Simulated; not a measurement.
G0W0 rungs for BiTeBr (2H monolayer (Janus)).

The cell holds 3 atoms: 1 Bi, 1 Te and 1 Br. Cell: a = 4.228 Å, b = 4.228 Å, c = 30.900 Å, α = 90.0°, β = 90.0°, γ = 120.0°. Vacuum lies along c.

```xyz
3
Lattice="4.2284 0.0000 0.0000 -2.1142 3.6619 0.0000 0.0000 0.0000 30.9000" Properties=species:S:1:pos:R:3
Bi    0.0000    2.4413   15.5279
Te    2.1142    1.2206   17.3754
Br    2.1142    1.2206   13.5246
```

The structure was relaxed with PBE. The runs that relaxed it are not among those shown. Spin-orbit coupling is left out unless a run names it. PAW set soft_2, made with PBE.

Runs so far (start PBE, default PAW files, 6×6×1 mesh). Times are wall times on 8 threads of Arm Neoverse V2, shared host, good to a factor of about two.

```tsv
bands summed	cutoff (eV)	gap on the mesh (eV)	time
123	21	2.597	16 s
314	42	2.679	61 s
655	70	2.768	4.7 min
```

Question: What should the next rung give, with 1187 bands and screening to 105 eV, and where is the limit?

The error falls about as one over the bands when the cutoff rises with them. A line through the two highest rungs given predicts 2.804 eV; the run gave 2.802 eV, close to it. The two highest rungs put the limit near 2.844 eV, the pair below near 2.850 eV; their difference is a rough measure of what is unsettled in bands and cutoff; the mesh is a separate error.

Gaps are over the mesh's points; an edge off the mesh would be missed. Limits: not at the basis limit; coarse mesh for a sheet; no spin-orbit coupling.

[Paths, hosts, dates, memory and timing lines, banners, echoed tables and standing remarks are left out of the program output.]

[Logs are printed without paths, hosts, clocks, repeated set-up lines and the standing remarks that a program may print on its own settings, such as how far it seeks lower states.]

[Runs of the session that timed out or met a known fault of the program may be left out.]

[Cells called generated may have been cut or substituted from an entry of the Crystallography Open Database or the Materials Project.]

[Hosts, paths, dates, database ids (printed as entryN), source tags and the programs' standing remarks are cut or masked in the printed files.]
